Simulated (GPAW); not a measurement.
# Ga chain with a P atom bridging one bond: current against bias, fitted and tested on a withheld row

System: Ga chain with a P atom bridging one bond, 10 Ga and 1 P in the cell. Cell as run: a = 9.000, b = 9.000, c = 25.700 Å, angles 90.0, 90.0, 90.0°, 11 atoms. From the study “Ballistic transport through a Ga chain with a P atom bridging one bond, cheap and dear”.

Method: GPAW LCAO, PAW setups; Landauer transmission from Green's functions with principal layers (ASE), zero bias; GPAW LCAO, PAW setups; Landauer transmission from Green's functions with principal layers (ASE), zero bias (GPAW 26.7.0). Settings shared by all rows: DZP basis, PBE, grid spacing 0.2 Å, smearing width 0.1 eV, energies (-2, 2, 0.05) eV, broadening 0.0001 eV, 1×1×3 SCF mesh, 15 k-points along the leads, period 7.65 Å, temperature 300 K. The geometry was built from estimated bond lengths and not relaxed, so the numbers describe this model structure. The run had no spin polarisation, so a magnetic state, which chains and small molecules with open shells often have, wasn't tested. The currents use the zero-bias T(E) throughout, which holds only while the bias is small against the distance to the nearest feature.

Current through one cell, from the zero-bias transmission. not self-consistent under bias; the bias window is split evenly.

Computed values, one withheld:

```tsv
bias (V)	current (μA)
0.1	7.19
0.2	14.25
0.5	32.63
1	53.91
1.5	?
2	99.00
```

**Question.** Fit the rows given and predict the current at bias = 1.5 V.

**Law.** With a transmission fixed at zero bias and a window split evenly, the current is odd in the bias: the first term is the conductance and the next ones follow the change of the transmission across the window. In symbols, I = c1 V + c3 V³ + c5 V⁵, with current in μA.

**Fit.** Least squares on 5 rows gives c1 = 70.5548, c3 = -20.477 and c5 = 3.8034.

```tsv
bias (V)	computed	fit	computed − fit
0.1	7.19	7.035	0.155
0.2	14.25	13.948	0.302
0.5	32.63	32.837	-0.207
1	53.91	53.881	0.029
2	99.00	99.002	-0.002
```

In this fit the linear term is a conductance of 0.911 G₀ (G₀ = 77.48 μS).

**Prediction.** At bias = 1.5 V the law predicts 65.604 μA. The computed value is 75.63 μA, 10.026 above the prediction (15.3 % of it). The row lies between fitted rows, so this is an interpolation. The miss is 56 times the rms residual of the fit, 0.178.

So the prediction fails: the law follows the fitted rows but not this one.

The run (GPAW, transmission, PBE, LCAO, Ga10P, 11 atoms, k-mesh 1×1×3, basis dzp, transverse mesh 1×1) took 30 s on 1 thread of Arm Neoverse V2, shared host.

[Logs are printed without paths, hosts, clocks, repeated set-up lines and the standing remarks that a program may print on its own settings, such as how far it seeks lower states.]

[Hosts, paths, dates, database ids (printed as entryN), source tags and the programs' standing remarks are cut or masked in the printed files.]
